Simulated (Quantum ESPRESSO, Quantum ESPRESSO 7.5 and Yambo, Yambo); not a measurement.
# InS (GaSe-type monolayer): G0W0 with Yambo, start to end

Wanted: ground state, empty states, screening and self-energy for InS (GaSe-type monolayer).

Calculated with Quantum ESPRESSO 7.5 and Yambo 5.3.0; PBE and many-body steps on it, plane waves.

### 1. Set-up

The cell holds 4 atoms: 2 In and 2 S. Cell: a = 3.925 Å, b = 3.925 Å, c = 19.000 Å, α = 90.0°, β = 90.0°, γ = 120.0°. Vacuum lies along c.

The structure was relaxed with PBE. The runs that relaxed it are not among those shown.

### 2. Ground state

This step: Quantum ESPRESSO 7.5; DFT, PBE, plane waves, norm-conserving pseudopotentials.

The ground-state density comes first.

The input, pw.in:

```
&control
  calculation = 'scf'
  prefix = 'x'
  outdir = 'o'
  pseudo_dir = 'pseudo'
/
&system
  ibrav = 0
  nat = 4
  ntyp = 2
  ecutwfc = 80.0
  nbnd = 33
  force_symmorphic = .true.
/
&electrons
  conv_thr = 1e-10
  electron_maxstep = 80
  mixing_beta = 0.5
/
ATOMIC_SPECIES
  In 114.82 In.upf
  S 32.06 S.upf
CELL_PARAMETERS angstrom
  3.9248440890 0.0000000002 0.0000000000
  -1.9624220447 3.3990146869 0.0000000000
  0.0000000000 0.0000000000 19.0000000000
ATOMIC_POSITIONS crystal
  In 0.3333333333 0.6666666667 0.5743612223
  In 0.3333333333 0.6666666667 0.4256387777
  S 0.6666666667 0.3333333333 0.6362030403
  S 0.6666666667 0.3333333333 0.3637969597
K_POINTS automatic
  9 9 1 0 0 0
```

On the command line:

```bash
$ OMP_NUM_THREADS=1 mpirun -n 4 pw.x -nk 4 -in pw.in > pw.out
```

The program printed:

```text
Program PWSCF v.7.5 starts

     This program is part of the open-source Quantum ESPRESSO suite
     for quantum simulation of materials; please cite
         "P. Giannozzi et al., J. Phys.:Condens. Matter 21 395502 (2009);
         "P. Giannozzi et al., J. Phys.:Condens. Matter 29 465901 (2017);
         "P. Giannozzi et al., J. Chem. Phys. 152 154105 (2020);
     in publications or presentations arising from this work. More details at
     Message from routine setup:
     using ibrav=0 with symmetry is DISCOURAGED, use correct ibrav instead

     G-vector sticks info

     bravais-lattice index     =            0
     lattice parameter (alat)  =       7.4169  a.u.
     unit-cell volume          =    1710.5101 (a.u.)^3
     number of atoms/cell      =            4
     number of atomic types    =            2
     number of electrons       =        54.00
     number of Kohn-Sham states=           33
     kinetic-energy cutoff     =      80.0000  Ry
     charge density cutoff     =     320.0000  Ry
     scf convergence threshold =      1.0E-10
     mixing beta               =       0.5000
     number of iterations used =            8  plain     mixing
     Exchange-correlation= PBE
                           (   1   4   3   4   0   0   0)

     celldm(1)=   7.416880  celldm(2)=   0.000000  celldm(3)=   0.000000
     celldm(4)=   0.000000  celldm(5)=   0.000000  celldm(6)=   0.000000

     crystal axes: (cart. coord. in units of alat)
               a(1) = (   1.000000   0.000000   0.000000 )
               a(2) = (  -0.500000   0.866025   0.000000 )
               a(3) = (   0.000000   0.000000   4.840957 )

     reciprocal axes: (cart. coord. in units 2 pi/alat)
               b(1) = (  1.000000  0.577350 -0.000000 )
               b(2) = ( -0.000000  1.154701  0.000000 )
               b(3) = (  0.000000 -0.000000  0.206571 )
     Pseudo is Norm-conserving + core correction, Zval = 21.0
     Generated using ONCVPSP code by D. R. Hamann
     Using radial grid of 1964 points,  6 beta functions with:
     Pseudo is Norm-conserving + core correction, Zval =  6.0
     Generated using ONCVPSP code by D. R. Hamann
     Using radial grid of 1146 points,  6 beta functions with:
     In               21.00   114.82000     In( 1.00)
     S                 6.00    32.06000     S ( 1.00)

     12 Sym. Ops. (no inversion) found

   Cartesian axes

     site n.     atom                  positions (alat units)
         1        In     tau(   1) = (  -0.0000000   0.5773503   2.7804578  )
         2        In     tau(   2) = (  -0.0000000   0.5773503   2.0604989  )
         3        S      tau(   3) = (   0.5000000   0.2886751   3.0798313  )
         4        S      tau(   4) = (   0.5000000   0.2886751   1.7611253  )

     number of k points=    12
                       cart. coord. in units 2pi/alat
        k(    1) = (   0.0000000   0.0000000   0.0000000), wk =   0.0246914
        k(    2) = (  -0.0000000   0.1283001   0.0000000), wk =   0.1481481
        k(    3) = (  -0.0000000   0.2566001   0.0000000), wk =   0.1481481
        k(    4) = (  -0.0000000   0.3849002   0.0000000), wk =   0.1481481
        k(    5) = (  -0.0000000   0.5132002   0.0000000), wk =   0.1481481
        k(    6) = (   0.1111111   0.1924501   0.0000000), wk =   0.1481481
        k(    7) = (   0.1111111   0.3207501   0.0000000), wk =   0.2962963
        k(    8) = (   0.1111111   0.4490502   0.0000000), wk =   0.2962963
        k(    9) = (   0.1111111   0.5773503   0.0000000), wk =   0.1481481
        k(   10) = (   0.2222222   0.3849002   0.0000000), wk =   0.1481481
        k(   11) = (   0.2222222   0.5132002   0.0000000), wk =   0.2962963
        k(   12) = (   0.3333333   0.5773503   0.0000000), wk =   0.0493827

     Dense  grid:   165385 G-vectors     FFT dimensions: (  45,  45, 216)

     Initial potential from superposition of free atoms

     starting charge      53.9921, renormalised to      54.0000
     Starting wfcs are   34 randomized atomic wfcs

     per-process dynamical memory:   137.2 Mb

     Self-consistent Calculation

     iteration #  1     ecut=    80.00 Ry     beta= 0.50

     Threshold (ethr) on eigenvalues was too large:
     Diagonalizing with lowered threshold

     total energy              =    -841.99617032 Ry
     estimated scf accuracy    <       0.25058111 Ry

     iteration #  2     ecut=    80.00 Ry     beta= 0.50

     total energy              =    -842.02898358 Ry
     estimated scf accuracy    <       0.24454283 Ry

     iteration #  3     ecut=    80.00 Ry     beta= 0.50

     total energy              =    -842.07906084 Ry
     estimated scf accuracy    <       0.01389599 Ry

     iteration #  4     ecut=    80.00 Ry     beta= 0.50

     total energy              =    -842.08058145 Ry
     estimated scf accuracy    <       0.00113708 Ry

     iteration #  5     ecut=    80.00 Ry     beta= 0.50

     total energy              =    -842.08068204 Ry
     estimated scf accuracy    <       0.00016360 Ry

     iteration #  6     ecut=    80.00 Ry     beta= 0.50

     total energy              =    -842.08071023 Ry
     estimated scf accuracy    <       0.00000182 Ry

     iteration #  7     ecut=    80.00 Ry     beta= 0.50

     total energy              =    -842.08071085 Ry
     estimated scf accuracy    <       0.00000171 Ry

     iteration #  8     ecut=    80.00 Ry     beta= 0.50

     total energy              =    -842.08071109 Ry
     estimated scf accuracy    <       0.00000004 Ry

     iteration #  9     ecut=    80.00 Ry     beta= 0.50

     total energy              =    -842.08071111 Ry
     estimated scf accuracy    <       0.00000001 Ry

     iteration # 10     ecut=    80.00 Ry     beta= 0.50

     total energy              =    -842.08071111 Ry
     estimated scf accuracy    <          6.0E-10 Ry

     iteration # 11     ecut=    80.00 Ry     beta= 0.50

     End of self-consistent calculation

          k = 0.0000 0.0000 0.0000 ( 20647 PWs)   bands (ev):

  -115.3765-115.3752 -73.8620 -73.8620 -73.8605 -73.8605 -73.8390 -73.8190
   -14.7317 -14.5502 -14.5502 -14.4818 -14.4818 -14.4479 -14.4479 -14.3139
   -14.2807 -14.2807 -13.1278 -12.9527  -5.9492  -3.6323  -1.6043  -1.6043
    -1.5440  -1.5440  -0.8477   0.8803   2.3118   4.6645   4.6645   5.1375
     5.2947

          k =-0.0000 0.1283 0.0000 ( 20741 PWs)   bands (ev):

  -115.3765-115.3752 -73.8621 -73.8620 -73.8606 -73.8605 -73.8390 -73.8190
   -14.7350 -14.5866 -14.5456 -14.5412 -14.4711 -14.4519 -14.4422 -14.3182
   -14.2817 -14.2474 -12.9964 -12.8322  -5.8833  -3.6906  -2.1697  -2.0590
    -1.7367  -1.6621  -0.7816   1.3790   2.8280   4.0295   4.7765   5.1744
     5.5768

          k =-0.0000 0.2566 0.0000 ( 20724 PWs)   bands (ev):

  -115.3765-115.3752 -73.8622 -73.8621 -73.8607 -73.8606 -73.8390 -73.8190
   -14.7673 -14.6480 -14.6366 -14.5383 -14.4620 -14.4441 -14.4233 -14.3295
   -14.2836 -14.1944 -12.6591 -12.5193  -5.7818  -4.1389  -3.0702  -2.5714
    -2.0437  -1.9380  -0.7881   1.9806   2.6438   4.1137   4.4677   4.9382
     5.6521

          k =-0.0000 0.3849 0.0000 ( 20650 PWs)   bands (ev):

     [... further k-points ...]

     highest occupied, lowest unoccupied level (ev):    -0.7642    0.8803

!    total energy              =    -842.08071111 Ry
     estimated scf accuracy    <          5.2E-11 Ry

     The total energy is the sum of the following terms:
     one-electron contribution =   -2637.01091059 Ry
     hartree contribution      =    1307.53064185 Ry
     xc contribution           =    -124.93326358 Ry
     ewald contribution        =     612.33282122 Ry

     convergence has been achieved in  11 iterations

     XML data file, charge density, pseudopotentials, collected wavefunctions

=------------------------------------------------------------------------------=
   JOB DONE.
=------------------------------------------------------------------------------=
```

Run time: 57 s. Hardware: 4 MPI ranks of Arm Neoverse V1, shared host; peak memory 0.88 GiB; 3.8 min of CPU time.

This step gave:

```yaml
total_energy: -11457.0917 eV
gap: 1.644 eV
k_of_the_valence_top: 0.1111, 0.1111, 0
k_of_the_conduction_bottom: 0, 0, 0
least_direct_gap: 1.728 eV
```

The gap is indirect, with the least direct gap 0.08 eV higher.

### 3. Empty states on the mesh, 6×6×1 mesh, 98 bands

The sums over transitions need many empty states on a uniform mesh; this step solves for them.

pw.in: that of step 2 with these lines changed.

```diff
@@ -1,3 +1,3 @@
 &control
-  calculation = 'scf'
+  calculation = 'nscf'
   prefix = 'x'
@@ -11,3 +11,3 @@
   ecutwfc = 80.0
-  nbnd = 33
+  nbnd = 98
   force_symmorphic = .true.
@@ -15,5 +15,6 @@
 &electrons
-  conv_thr = 1e-10
+  conv_thr = 1e-9
   electron_maxstep = 80
-  mixing_beta = 0.5
+  diago_full_acc = .true.
+  diago_thr_init = 5e-6
 /
@@ -32,2 +33,2 @@
 K_POINTS automatic
-  9 9 1 0 0 0
+  6 6 1 0 0 0
```

The program printed:

```text
[banner, memory and clock lines left out]
Program PWSCF v.7.5 starts

     Atomic positions and unit cell read from directory:
     o/x.save/

     Message from routine setup:
     using ibrav=0 with symmetry is DISCOURAGED, use correct ibrav instead

     G-vector sticks info

     bravais-lattice index     =            0
     lattice parameter (alat)  =       7.4169  a.u.
     unit-cell volume          =    1710.5101 (a.u.)^3
     number of atoms/cell      =            4
     number of atomic types    =            2
     number of electrons       =        54.00
     number of Kohn-Sham states=           98
     kinetic-energy cutoff     =      80.0000  Ry
     charge density cutoff     =     320.0000  Ry
     Exchange-correlation= PBE
                           (   1   4   3   4   0   0   0)

     celldm(1)=   7.416880  celldm(2)=   0.000000  celldm(3)=   0.000000
     celldm(4)=   0.000000  celldm(5)=   0.000000  celldm(6)=   0.000000

     crystal axes: (cart. coord. in units of alat)
               a(1) = (   1.000000   0.000000   0.000000 )
               a(2) = (  -0.500000   0.866025   0.000000 )
               a(3) = (   0.000000   0.000000   4.840957 )

     reciprocal axes: (cart. coord. in units 2 pi/alat)
               b(1) = (  1.000000  0.577350 -0.000000 )
               b(2) = ( -0.000000  1.154701  0.000000 )
               b(3) = (  0.000000 -0.000000  0.206571 )
     Pseudo is Norm-conserving + core correction, Zval = 21.0
     Generated using ONCVPSP code by D. R. Hamann
     Using radial grid of 1964 points,  6 beta functions with:
     Pseudo is Norm-conserving + core correction, Zval =  6.0
     Generated using ONCVPSP code by D. R. Hamann
     Using radial grid of 1146 points,  6 beta functions with:
     In               21.00   114.82000     In( 1.00)
     S                 6.00    32.06000     S ( 1.00)

     12 Sym. Ops. (no inversion) found

   Cartesian axes

     site n.     atom                  positions (alat units)
         1        In     tau(   1) = (  -0.0000000   0.5773503   2.7804578  )
         2        In     tau(   2) = (  -0.0000000   0.5773503   2.0604989  )
         3        S      tau(   3) = (   0.5000000   0.2886751   3.0798313  )
         4        S      tau(   4) = (   0.5000000   0.2886751   1.7611253  )

     number of k points=     7
                       cart. coord. in units 2pi/alat
        k(    1) = (   0.0000000   0.0000000   0.0000000), wk =   0.0555556
        k(    2) = (  -0.0000000   0.1924501   0.0000000), wk =   0.3333333
        k(    3) = (  -0.0000000   0.3849002   0.0000000), wk =   0.3333333
        k(    4) = (   0.0000000  -0.5773503   0.0000000), wk =   0.1666667
        k(    5) = (   0.1666667   0.2886751   0.0000000), wk =   0.3333333
        k(    6) = (   0.1666667   0.4811252   0.0000000), wk =   0.6666667
        k(    7) = (   0.3333333   0.5773503   0.0000000), wk =   0.1111111

     Dense  grid:   165385 G-vectors     FFT dimensions: (  45,  45, 216)

     The potential is recalculated from file :
     o/x.save/charge-density

     Starting wfcs are   34 randomized atomic wfcs +   64 random wfcs

     Band Structure Calculation

     End of band structure calculation

          k = 0.0000 0.0000 0.0000 ( 20647 PWs)   bands (ev):

  -115.3765-115.3752 -73.8621 -73.8621 -73.8606 -73.8606 -73.8391 -73.8190
   -14.7317 -14.5502 -14.5502 -14.4819 -14.4819 -14.4479 -14.4479 -14.3140
   -14.2808 -14.2808 -13.1279 -12.9527  -5.9492  -3.6323  -1.6044  -1.6044
    -1.5440  -1.5440  -0.8477   0.8802   2.3117   4.6645   4.6645   5.1375
[...]
24.1434  24.5756

          k =-0.0000 0.1925 0.0000 ( 20734 PWs)   bands (ev):

  -115.3765-115.3752 -73.8622 -73.8621 -73.8607 -73.8606 -73.8391 -73.8190
[...]
23.8799  24.2209

          k =-0.0000 0.3849 0.0000 ( 20650 PWs)   bands (ev):

  -115.3765-115.3752 -73.8624 -73.8622 -73.8609 -73.8606 -73.8391 -73.8190
[...]
21.0197  21.1758  21.5765  21.9319  22.3866  23.2646  23.3062  23.5510
    23.7677  23.8564  23.9039  24.1472  24.2643  24.3562  24.5934  24.8214
    25.0032  25.3967

          k = 0.0000-0.5774 0.0000 ( 20692 PWs)   bands (ev):

     [... further k-points ...]

     highest occupied, lowest unoccupied level (ev):    -0.7646    0.8802

     XML data file, pseudopotentials, collected wavefunctions
```

The job ended after 51 s (4 MPI ranks; peak memory 1.1 GiB; 3.4 min of CPU time).

This step gave:

| Property | Result |
| --- | --- |
| gap | 1.645 eV |
| k of the valence top | 0, 0.1667, 0 |
| k of the conduction bottom | 0, 0, 0 |
| least direct gap | 1.728 eV |
| k points computed | 7 |
| lowest point of the top converged band, above the valence top | 24.99 eV |

On this mesh the gap is 1.645 eV.

### 4. Conversion and set-up

This step: Yambo 5.3.0; conversion and set-up on PBE, plane waves, norm-conserving pseudopotentials.

The states are converted to the many-body program's format and the q mesh is built.

On the command line:

```bash
$ (cd o/x.save; p2y > p2y.log; mv SAVE ../..); yambo > setup.log
```

The program printed:

```text
 Yambo, version 5.3.0

 [02] CORE Variables Setup
 =========================

  [02.01] Unit cells
  ==================

  Cell kind             :  HCP
  Atoms in the cell     :  In  S
  number of In atoms    :  2
  number of S  atoms    :  2

  List of atomic masses
  Mass of In    :  114.8200
  Mass of S     :  32.06000

  List of atomic coordinates    : [cc]
  In1       : -0.62281E-09   4.2821       20.622      order 1
  In2       : -0.62281E-09   4.2821       15.282      order 2
  S1       :   3.70844   2.14107  22.84274  order 3
  S2       :   3.70844   2.14107  13.06206  order 4

  Alat factors          :   7.41688   6.42321  35.90480 [a.u.]
  Direct lattice volume :   1710.51    [a.u.]
  Direct lattice vectors:  A[ 1 ]  A[ 2 ]  A[ 3 ]
   A[ 1 ]:   1.0000      0.58841E-10   0.0000      [iru]
    7.4169      0.37795E-09   0.0000      [cc]
   A[ 2 ]: -0.500000  1.000000  0.000000  [iru]
  -3.708440  6.423207  0.000000  [cc]
   A[ 3 ]:  0.000000  0.000000  1.000000  [iru]
    0.00000   0.00000  35.90480  [cc]

  Recip. lattice volume :  0.145015 [a.u.]
  Recip. lattice vectors:  B[ 1 ]  B[ 2 ]  B[ 3 ]
   B[ 1 ]:  1.000000  0.500000  0.000000  [iku]
   0.847147  0.489100 -0.000000  [cc]
   B[ 2 ]: -0.58841E-10   1.0000       0.0000      [iku]
  -0.49847E-10  0.97820       0.0000      [cc]
   B[ 3 ]:  0.000000  0.000000  1.000000  [iku]
   0.000000 -0.000000  0.174996  [cc]

  [02.02] Symmetries
  ==================

  Inversion symmetry    : yes
  Spatial inversion     : no
  Inversion index       :  13
  K-space Time-reversal : yes
  Magnetic symmetries   : no
  Time-reversal derived K-space symmetries:  13  24
  Group table correct   : yes
  Symmetries units      :  [cc]

   [S  1]:   1.0000      0.36105E-26   0.0000      0.60444E-16   1.0000       0.0000       0.0000       0.0000       1.0000
   [S  2]:  -1.0000     -0.10191E-09   0.0000     -0.11768E-09   1.0000       0.0000       0.0000       0.0000      -1.0000
   [S  3]: -0.500000  0.866025  0.000000 -0.866025 -0.500000  0.000000  0.000000  0.000000  1.000000
[...]
[S  9]: -0.500000 -0.866025  0.000000  0.866025 -0.500000  0.000000  0.000000  0.000000 -1.000000
   [S 10]: -0.500000  0.866025  0.000000 -0.866025 -0.500000  0.000000  0.000000  0.000000 -1.000000
     [... 12 further rows ...]
   [S*23]: -0.500000 -0.866025 -0.000000 -0.866025  0.500000 -0.000000 -0.000000 -0.000000 -1.000000
   [S*24]: -0.500000  0.866025 -0.000000  0.866025  0.500000 -0.000000 -0.000000 -0.000000 -1.000000

  [02.03] Reciprocal space
  ========================

  nG shells         :   7382
  nG charge         :  165385
  nG WFs            :  24763
  nC WFs            :  20734
  G-vecs. in first 80 shells:  [ Number ]
     1    3    5    7    9   11   17   29   41
    43   55   67   69   81   83   95  107  109
   115  127  139  151  153  165  177  189  201
[...]
K/Q-points units:
  rlu = crystal or reduced units; cc = cartesian coordinates; iku = interal k-units

  K [1]          [rlu]:  0.000000  0.000000  0.000000
         WF components:  20647
  K [2]          [rlu]:  0.36093E-26  0.16667       0.0000
         WF components:  20734
  K [3]          [rlu]:  0.72185E-26  0.33333       0.0000
         WF components:  20650
  K [4]          [rlu]: -0.92122E-26 -0.50000       0.0000
         WF components:  20692
  K [5]          [rlu]:  0.166667  0.166667  0.000000
         WF components:  20687
  K [6]          [rlu]:  0.166667  0.333333  0.000000
         WF components:  20634
  K [7]          [rlu]:  0.333333  0.333333  0.000000
         WF components:  20730

  [02.05] Energies & Occupations
  ==============================

  [X] === General ===
  [X] Electronic Temperature                        :  0.000000  0.000000 [eV K]
  [X] Bosonic    Temperature                        :  0.000000  0.000000 [eV K]
  [X] Finite Temperature mode                       : no
  [X] El. density                                   :  0.21304E+24 [cm-3]
  [X] Fermi Level                                   : -0.764624 [eV]

  [X] === Gaps and Widths ===
  [X] Conduction Band Min                           :  1.644869 [eV]
  [X] Valence Band Max                              :  0.000000 [eV]
  [X] Filled Bands                                  :  27
  [X] Empty Bands                                   :   28   98
  [X] Direct Gap                                    :  1.727941 [eV]
  [X] Direct Gap localized at k                     :  1
  [X] Indirect Gap                                  :  1.644869 [eV]
  [X] Indirect Gap between kpts                     :  2  1
  [X] Last valence band width                       :  0.898428 [eV]
  [X] 1st conduction band width                     :  1.449672 [eV]

  E @ K [1]:  [eV]
  -114.6119 -114.6106  -73.0974  -73.0974  -73.0959  -73.0959  -73.0744  -73.0544
[...]
occ @ K [1]
[...]
E @ K [2]:  [eV]
[...]
occ @ K [2]
[...]
E @ K [3]:  [eV]
[...]
occ @ K [3]
[...]
E @ K [4]:  [eV]
[...]
occ @ K [4]
[...]
E @ K [5]:  [eV]
[...]
occ @ K [5]
[...]
E @ K [6]:  [eV]
[...]
occ @ K [6]
[...]
E @ K [7]:  [eV]
[...]
occ @ K [7]
[...]
0.000000  0.000000  0.000000  0.000000  0.000000  0.000000  0.000000  0.000000
   0.000000  0.000000  0.000000  0.000000  0.000000  0.000000  0.000000  0.000000

 [03] Transferred momenta grid and indexing
 ==========================================

 IBZ Q-points                                      :   7
 BZ  Q-points                                      :   36

 K/Q-points units:
 rlu = crystal or reduced units; cc = cartesian coordinates; iku = interal k-units

 Q [1]          [rlu]:  0.000000  0.000000  0.000000
 Q [2]          [rlu]:  0.11632E-16  0.16667       0.0000
 Q [3]          [rlu]:  0.23265E-16  0.33333       0.0000
 Q [4]          [rlu]: -0.34897E-16 -0.50000       0.0000
 Q [5]          [rlu]:  0.166667  0.166667  0.000000
 Q [6]          [rlu]:  0.166667  0.333333  0.000000
 Q [7]          [rlu]:  0.333333  0.333333  0.000000

  [03.01] X indexes
  =================

   [03.01.01] Sigma indexes
   ========================

 [06] Game Over & Game summary
```

(Part 1 of 2 ends here.)

[Paths, hosts, dates, memory and timing lines, banners, echoed tables and standing remarks are left out of the program output.]

[Logs are printed without paths, hosts, clocks, repeated set-up lines and the standing remarks that a program may print on its own settings, such as how far it seeks lower states.]

[Runs of the session that timed out or met a known fault of the program may be left out.]

[Hosts, paths, dates, database ids (printed as entryN), source tags and the programs' standing remarks are cut or masked in the printed files.]
